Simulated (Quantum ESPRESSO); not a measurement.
# 1T-HfTe2, 1 layer, stepped through biaxial strain, part 5 of 6

Aim: how the results for 1T-HfTe2, 1 layer change with biaxial strain.

Quantum ESPRESSO 7.5; plane-wave DFT, PBE, GBRV ultrasoft pseudopotentials.

So far. Step 7 (Relaxation with pw.x, -3 %): The relaxation lowers the energy by 10 meV an atom. Step 8 (SCF with pw.x, -3 %): By band count these two levels touch or overlap: there is no gap, and they are no band edges.

## Step 9: Relaxation with pw.x, 3 %

The input, m7.relax.in:

```
&control
  prefix = 'm7.relax'
  outdir = './out'
  pseudo_dir = './pseudo'
  nstep = 40
  forc_conv_thr = 0.0003
  calculation = 'relax'
  tstress = .true.
/
&system
  ibrav = 0
  nat = 3
  ntyp = 2
  ecutwfc = 50
  ecutrho = 250
  occupations = 'smearing'
  smearing = 'fd'
  degauss = 0.002
/
&electrons
  conv_thr = 1e-09
  mixing_beta = 0.4
  electron_maxstep = 120
  mixing_mode = 'plain'
/
&ions
/
ATOMIC_SPECIES
  Te  127.6000  te_pbe_v1.uspp.F.UPF
  Hf  178.4900  hf_pbe_v1.uspp.F.UPF
CELL_PARAMETERS angstrom
  4.10638332275000 0.00000000000000 0.00000000000000
  -2.05319166086000 3.55623227482000 0.00000000000000
  0.00000000000000 0.00000000000000 18.79314733000000
ATOMIC_POSITIONS crystal
  Te  0.666666666700 0.333333333300 0.406005557800
  Hf  0.000000000000 0.000000000000 0.500000000000
  Te  0.333333333300 0.666666666700 0.593994442200
K_POINTS automatic
  12 12 1 0 0 0
```

Launch:

```
$ OMP_NUM_THREADS=1 mpirun -n 4 pw.x -nk 4 -in m7.relax.in > m7.relax.out
```

Output:

```text
[banner, memory and clock lines left out]
Program PWSCF v.7.5 starts
[...]
Message from routine setup:
[...]
number of electrons       =        24.00
     number of Kohn-Sham states=           16
     kinetic-energy cutoff     =      50.0000  Ry
     charge density cutoff     =     250.0000  Ry
[...]
number of k points=    19  Fermi-Dirac smearing, width (Ry)=  0.0020
[...]
Dense  grid:   123797 G-vectors     FFT dimensions: (  40,  40, 180)
[...]
negative rho (up, down):  1.155E-01 0.000E+00
     Starting wfcs are   21 randomized atomic wfcs
[...]
negative rho (up, down):  1.122E-01 0.000E+00
[...]
estimated scf accuracy    <       1.17772828 Ry
[...]
negative rho (up, down):  1.116E-01 0.000E+00
[...]
estimated scf accuracy    <       0.17878121 Ry
[...]
negative rho (up, down):  1.123E-01 0.000E+00
[...]
estimated scf accuracy    <       0.02492644 Ry
[...]
negative rho (up, down):  1.129E-01 0.000E+00
[...]
estimated scf accuracy    <       0.02298237 Ry
[...]
negative rho (up, down):  1.130E-01 0.000E+00
[...]
estimated scf accuracy    <       0.02024781 Ry
[...]
negative rho (up, down):  1.133E-01 0.000E+00
[...]
estimated scf accuracy    <       0.00135389 Ry
[...]
negative rho (up, down):  1.134E-01 0.000E+00
[...]
estimated scf accuracy    <       0.00045808 Ry
[...]
negative rho (up, down):  1.134E-01 0.000E+00
[...]
estimated scf accuracy    <       0.00000208 Ry
[...]
negative rho (up, down):  1.134E-01 0.000E+00
[...]
estimated scf accuracy    <       0.00001191 Ry
[...]
negative rho (up, down):  1.134E-01 0.000E+00
[...]
estimated scf accuracy    <       0.00000014 Ry
[...]
negative rho (up, down):  1.134E-01 0.000E+00
[...]
estimated scf accuracy    <       0.00000004 Ry
[...]
negative rho (up, down):  1.134E-01 0.000E+00
[...]
estimated scf accuracy    <          2.7E-09 Ry
[...]
negative rho (up, down):  1.134E-01 0.000E+00
[...]
estimated scf accuracy    <          1.5E-09 Ry
[...]
negative rho (up, down):  1.134E-01 0.000E+00
[...]
estimated scf accuracy    <          1.9E-09 Ry
[...]
negative rho (up, down):  1.134E-01 0.000E+00
[...]
the Fermi energy is    -0.5292 ev
!    total energy              =    -212.14104992 Ry
     estimated scf accuracy    <          2.0E-10 Ry
     smearing contrib. (-TS)   =      -0.00013645 Ry
     internal energy E=F+TS    =    -212.14091347 Ry
[...]
one-electron contribution =    -488.98056645 Ry
     hartree contribution      =     244.28847546 Ry
     xc contribution           =    -104.45720865 Ry
     ewald contribution        =     137.00838617 Ry
     convergence has been achieved in  15 iterations
     negative rho (up, down):  1.134E-01 0.000E+00
[...]
Total force =     0.024011     Total SCF correction =     0.000020
[...]
negative rho (up, down):  1.134E-01 0.000E+00
[...]
negative rho (up, down):  1.134E-01 0.000E+00
[...]
negative rho (up, down):  1.134E-01 0.000E+00
[...]
estimated scf accuracy    <       0.00002966 Ry
[...]
negative rho (up, down):  1.134E-01 0.000E+00
[...]
estimated scf accuracy    <       0.00003455 Ry
[...]
negative rho (up, down):  1.134E-01 0.000E+00
[...]
estimated scf accuracy    <       0.00000094 Ry
[...]
negative rho (up, down):  1.134E-01 0.000E+00
[...]
estimated scf accuracy    <       0.00000158 Ry
[...]
negative rho (up, down):  1.134E-01 0.000E+00
[...]
estimated scf accuracy    <       0.00000011 Ry
[...]
negative rho (up, down):  1.134E-01 0.000E+00
[...]
estimated scf accuracy    <       0.00000007 Ry
[...]
negative rho (up, down):  1.134E-01 0.000E+00
[...]
estimated scf accuracy    <          7.0E-09 Ry
[...]
negative rho (up, down):  1.134E-01 0.000E+00
[...]
the Fermi energy is    -0.5305 ev
!    total energy              =    -212.14158066 Ry
     estimated scf accuracy    <          4.4E-10 Ry
     smearing contrib. (-TS)   =      -0.00013150 Ry
     internal energy E=F+TS    =    -212.14144916 Ry
[...]
one-electron contribution =    -490.15497788 Ry
     hartree contribution      =     244.87671822 Ry
     xc contribution           =    -104.46604200 Ry
     ewald contribution        =     137.60285249 Ry
     convergence has been achieved in   8 iterations
     negative rho (up, down):  1.134E-01 0.000E+00
[...]
Total force =     0.020190     Total SCF correction =     0.000032
[...]
negative rho (up, down):  1.134E-01 0.000E+00
[...]
WARNING: bfgs curvature condition failed, Theta= 0.951
[...]
negative rho (up, down):  1.134E-01 0.000E+00
[...]
negative rho (up, down):  1.134E-01 0.000E+00
[...]
estimated scf accuracy    <       0.00003226 Ry
[...]
negative rho (up, down):  1.134E-01 0.000E+00
[...]
estimated scf accuracy    <       0.00003377 Ry
[...]
negative rho (up, down):  1.134E-01 0.000E+00
[...]
estimated scf accuracy    <       0.00000103 Ry
[...]
negative rho (up, down):  1.134E-01 0.000E+00
[...]
estimated scf accuracy    <       0.00000169 Ry
[...]
negative rho (up, down):  1.134E-01 0.000E+00
[...]
estimated scf accuracy    <       0.00000007 Ry
[...]
negative rho (up, down):  1.134E-01 0.000E+00
[...]
estimated scf accuracy    <       0.00000004 Ry
[...]
negative rho (up, down):  1.134E-01 0.000E+00
[...]
estimated scf accuracy    <       0.00000001 Ry
[...]
negative rho (up, down):  1.134E-01 0.000E+00
[...]
estimated scf accuracy    <          2.0E-10 Ry
[...]
negative rho (up, down):  1.134E-01 0.000E+00
[...]
estimated scf accuracy    <          1.8E-10 Ry
[...]
negative rho (up, down):  1.134E-01 0.000E+00
[...]
the Fermi energy is    -0.5321 ev
!    total energy              =    -212.14205786 Ry
     estimated scf accuracy    <          1.2E-11 Ry
     smearing contrib. (-TS)   =      -0.00012403 Ry
     internal energy E=F+TS    =    -212.14193383 Ry
[...]
one-electron contribution =    -491.44616645 Ry
     hartree contribution      =     245.52312024 Ry
     xc contribution           =    -104.47579855 Ry
     ewald contribution        =     138.25691094 Ry
     convergence has been achieved in  10 iterations
     negative rho (up, down):  1.134E-01 0.000E+00
[...]
Total force =     0.015940     Total SCF correction =     0.000003
[...]
negative rho (up, down):  1.134E-01 0.000E+00
[...]
negative rho (up, down):  1.134E-01 0.000E+00
[...]
negative rho (up, down):  1.134E-01 0.000E+00
[...]
estimated scf accuracy    <       0.00006663 Ry
[...]
negative rho (up, down):  1.134E-01 0.000E+00
[...]
estimated scf accuracy    <       0.00005787 Ry
[...]
negative rho (up, down):  1.134E-01 0.000E+00
[...]
estimated scf accuracy    <       0.00000205 Ry
[...]
negative rho (up, down):  1.134E-01 0.000E+00
[...]
estimated scf accuracy    <       0.00000199 Ry
[...]
negative rho (up, down):  1.134E-01 0.000E+00
[...]
estimated scf accuracy    <       0.00000002 Ry
[...]
negative rho (up, down):  1.134E-01 0.000E+00
[...]
estimated scf accuracy    <       0.00000004 Ry
[...]
negative rho (up, down):  1.134E-01 0.000E+00
[...]
estimated scf accuracy    <          1.1E-10 Ry
[...]
negative rho (up, down):  1.134E-01 0.000E+00
[...]
estimated scf accuracy    <          1.5E-09 Ry
[...]
negative rho (up, down):  1.134E-01 0.000E+00
[...]
estimated scf accuracy    <          7.8E-11 Ry
[...]
negative rho (up, down):  1.134E-01 0.000E+00
[...]
the Fermi energy is    -0.5349 ev
!    total energy              =    -212.14256182 Ry
     estimated scf accuracy    <          1.7E-11 Ry
     smearing contrib. (-TS)   =      -0.00010973 Ry
     internal energy E=F+TS    =    -212.14245208 Ry
[...]
one-electron contribution =    -493.38340047 Ry
     hartree contribution      =     246.49324131 Ry
     xc contribution           =    -104.49053779 Ry
     ewald contribution        =     139.23824487 Ry
     convergence has been achieved in  10 iterations
     negative rho (up, down):  1.134E-01 0.000E+00
[...]
Total force =     0.009485     Total SCF correction =     0.000006
[...]
negative rho (up, down):  1.134E-01 0.000E+00
[...]
negative rho (up, down):  1.134E-01 0.000E+00
[...]
negative rho (up, down):  1.133E-01 0.000E+00
[...]
estimated scf accuracy    <       0.00016130 Ry
[...]
negative rho (up, down):  1.133E-01 0.000E+00
[...]
estimated scf accuracy    <       0.00014791 Ry
[...]
negative rho (up, down):  1.133E-01 0.000E+00
[...]
estimated scf accuracy    <       0.00000487 Ry
[...]
negative rho (up, down):  1.133E-01 0.000E+00
[...]
estimated scf accuracy    <       0.00000666 Ry
[...]
negative rho (up, down):  1.133E-01 0.000E+00
[...]
estimated scf accuracy    <       0.00000027 Ry
[...]
negative rho (up, down):  1.133E-01 0.000E+00
[...]
estimated scf accuracy    <       0.00000033 Ry
[...]
negative rho (up, down):  1.133E-01 0.000E+00
[...]
estimated scf accuracy    <       0.00000001 Ry
[...]
negative rho (up, down):  1.133E-01 0.000E+00
[...]
estimated scf accuracy    <          5.4E-09 Ry
[...]
negative rho (up, down):  1.133E-01 0.000E+00
[...]
estimated scf accuracy    <          2.8E-10 Ry
[...]
negative rho (up, down):  1.133E-01 0.000E+00
[...]
the Fermi energy is    -0.5393 ev
!    total energy              =    -212.14283332 Ry
     estimated scf accuracy    <          4.1E-11 Ry
     smearing contrib. (-TS)   =      -0.00008515 Ry
     internal energy E=F+TS    =    -212.14274817 Ry
[...]
one-electron contribution =    -496.22978972 Ry
     hartree contribution      =     247.91892130 Ry
     xc contribution           =    -104.51238568 Ry
     ewald contribution        =     140.68050594 Ry
     convergence has been achieved in  10 iterations
     negative rho (up, down):  1.133E-01 0.000E+00
[...]
Total force =     0.000192     Total SCF correction =     0.000012
[...]
negative rho (up, down):  1.133E-01 0.000E+00
[...]
negative rho (up, down):  1.133E-01 0.000E+00
[...]
negative rho (up, down):  1.133E-01 0.000E+00
[...]
estimated scf accuracy    <       0.00000008 Ry
[...]
negative rho (up, down):  1.133E-01 0.000E+00
[...]
estimated scf accuracy    <       0.00000007 Ry
[...]
negative rho (up, down):  1.133E-01 0.000E+00
[...]
estimated scf accuracy    <          2.0E-09 Ry
[...]
negative rho (up, down):  1.133E-01 0.000E+00
[...]
estimated scf accuracy    <          3.0E-09 Ry
[...]
negative rho (up, down):  1.133E-01 0.000E+00
[...]
estimated scf accuracy    <          1.1E-10 Ry
[...]
negative rho (up, down):  1.133E-01 0.000E+00
[...]
estimated scf accuracy    <          8.8E-11 Ry
[...]
negative rho (up, down):  1.133E-01 0.000E+00
[...]
estimated scf accuracy    <          1.3E-11 Ry
[...]
negative rho (up, down):  1.133E-01 0.000E+00
[...]
the Fermi energy is    -0.5392 ev
!    total energy              =    -212.14283343 Ry
     estimated scf accuracy    <          6.7E-13 Ry
     smearing contrib. (-TS)   =      -0.00008564 Ry
     internal energy E=F+TS    =    -212.14274779 Ry
[...]
one-electron contribution =    -496.17312643 Ry
     hartree contribution      =     247.89048371 Ry
     xc contribution           =    -104.51194709 Ry
     ewald contribution        =     140.65184202 Ry
     convergence has been achieved in   8 iterations
     negative rho (up, down):  1.133E-01 0.000E+00
[...]
Total force =     0.000000     Total SCF correction =     0.000001
[...]
negative rho (up, down):  1.133E-01 0.000E+00
[...]
```

Elapsed: 2.7 min, on 4 MPI ranks of Arm Neoverse V1, shared host; peak memory 1.2 GiB; 11 min of CPU time.

Step by step:

| step | energy less that of the first step (eV) | largest force (eV/Å) |
| --- | --- | --- |
| 1 | 0.0000 | 0.4365 |
| 2 | -0.0072 | 0.3671 |
| 3 | -0.0137 | 0.2898 |
| 4 | -0.0206 | 0.1724 |
| 5 | -0.0243 | 0.0035 |
| 6 | -0.0243 | 0.0000 |

The atoms that moved most (Å):

| atom | dx | dy | dz | length |
| --- | --- | --- | --- | --- |
| Te3 | 0.000 | 0.000 | -0.055 | 0.055 |
| Te1 | 0.000 | 0.000 | 0.055 | 0.055 |

Final coordinates:

```xyz
3
Lattice="4.1064 0.0000 0.0000 -2.0532 3.5562 0.0000 0.0000 0.0000 18.7931" Properties=species:S:1:pos:R:3
Te    2.0532    1.1854    7.6852
Hf    0.0000    0.0000    9.3966
Te    0.0000    2.3708   11.1080
```

The relaxation lowers the energy by 8 meV an atom.

Numbers from this step:

| Property | Result |
| --- | --- |
| free energy | -2886.3503 eV |
| energy at zero smearing | -2886.3497 eV |
| Fermi energy | -0.5392 eV |

## Step 10: Ground state, 3 %

The input, m7.scf.in:

```
&control
  prefix = 'm7.scf'
  outdir = './out'
  pseudo_dir = './pseudo'
  calculation = 'scf'
  tprnfor = .true.
/
&system
  ibrav = 0
  nat = 3
  ntyp = 2
  ecutwfc = 40
  ecutrho = 200
  occupations = 'smearing'
  smearing = 'fd'
  degauss = 0.002
  nbnd = 16
/
&electrons
  conv_thr = 1e-09
  mixing_beta = 0.4
  electron_maxstep = 120
  mixing_mode = 'plain'
/
ATOMIC_SPECIES
  Te  127.6000  te_pbe_v1.uspp.F.UPF
  Hf  178.4900  hf_pbe_v1.uspp.F.UPF
CELL_PARAMETERS angstrom
  4.10638332275000 0.00000000000000 0.00000000000000
  -2.05319166086000 3.55623227482000 0.00000000000000
  0.00000000000000 0.00000000000000 18.79314733000000
ATOMIC_POSITIONS crystal
  Te  0.666666666700 0.333333333300 0.408934331600
  Hf  0.000000000000 0.000000000000 0.500000000000
  Te  0.333333333300 0.666666666700 0.591065668400
K_POINTS automatic
  12 12 1 0 0 0
```

Launch:

```
$ OMP_NUM_THREADS=1 mpirun -n 4 pw.x -nk 4 -in m7.scf.in > m7.scf.out
```

Output:

```text
[banner, memory and clock lines left out]
Program PWSCF v.7.5 starts
[...]
Message from routine setup:
[...]
number of electrons       =        24.00
     number of Kohn-Sham states=           16
     kinetic-energy cutoff     =      40.0000  Ry
     charge density cutoff     =     200.0000  Ry
[...]
number of k points=    19  Fermi-Dirac smearing, width (Ry)=  0.0020
[...]
Dense  grid:    88533 G-vectors     FFT dimensions: (  36,  36, 160)
[...]
negative rho (up, down):  1.135E-01 0.000E+00
     Starting wfcs are   21 randomized atomic wfcs
[...]
negative rho (up, down):  1.097E-01 0.000E+00
[...]
estimated scf accuracy    <       1.16755530 Ry
[...]
negative rho (up, down):  1.088E-01 0.000E+00
[...]
estimated scf accuracy    <       0.17987113 Ry
[...]
negative rho (up, down):  1.093E-01 0.000E+00
[...]
estimated scf accuracy    <       0.02975778 Ry
[...]
negative rho (up, down):  1.099E-01 0.000E+00
[...]
estimated scf accuracy    <       0.02032773 Ry
[...]
negative rho (up, down):  1.099E-01 0.000E+00
[...]
estimated scf accuracy    <       0.02028584 Ry
[...]
negative rho (up, down):  1.101E-01 0.000E+00
[...]
estimated scf accuracy    <       0.00106391 Ry
[...]
negative rho (up, down):  1.102E-01 0.000E+00
[...]
estimated scf accuracy    <       0.00052520 Ry
[...]
negative rho (up, down):  1.102E-01 0.000E+00
[...]
estimated scf accuracy    <       0.00000877 Ry
[...]
negative rho (up, down):  1.102E-01 0.000E+00
[...]
estimated scf accuracy    <       0.00000680 Ry
[...]
negative rho (up, down):  1.102E-01 0.000E+00
[...]
estimated scf accuracy    <       0.00000004 Ry
[...]
negative rho (up, down):  1.102E-01 0.000E+00
[...]
estimated scf accuracy    <       0.00000019 Ry
[...]
negative rho (up, down):  1.102E-01 0.000E+00
[...]
the Fermi energy is    -0.5444 ev
!    total energy              =    -212.14234893 Ry
     estimated scf accuracy    <          5.6E-10 Ry
     smearing contrib. (-TS)   =      -0.00008515 Ry
     internal energy E=F+TS    =    -212.14226378 Ry
[...]
one-electron contribution =    -496.15593012 Ry
     hartree contribution      =     247.87682084 Ry
     xc contribution           =    -104.51499654 Ry
     ewald contribution        =     140.65184204 Ry
     convergence has been achieved in  12 iterations
     negative rho (up, down):  1.102E-01 0.000E+00
[...]
Total force =     0.000005     Total SCF correction =     0.000007
[...]
```

Run time: 19 s. Hardware: 4 MPI ranks; peak memory 1 GiB.

Numbers from this step:

```
free energy                          : -2886.3437 eV
energy at zero smearing              : -2886.3431 eV
Fermi energy                         : -0.5444 eV
valence top, on the run's zero       : -0.5739 eV
conduction bottom, on the run's zero : -0.4822 eV
gap by band count                    : 0.09163 eV
```

(Part 5 of 6 ends here.)

[Logs are printed without paths, hosts, clocks, repeated set-up lines and the standing remarks that a program may print on its own settings, such as how far it seeks lower states.]

[Hosts, paths, dates, database ids (printed as entryN), source tags and the programs' standing remarks are cut or masked in the printed files.]

[Maps of the electrostatic potential energy from the unnamed code leave out the sawtooth potential of an applied field or a dipole correction, so their vacuum need not be flat; planar profiles and work functions include it.]
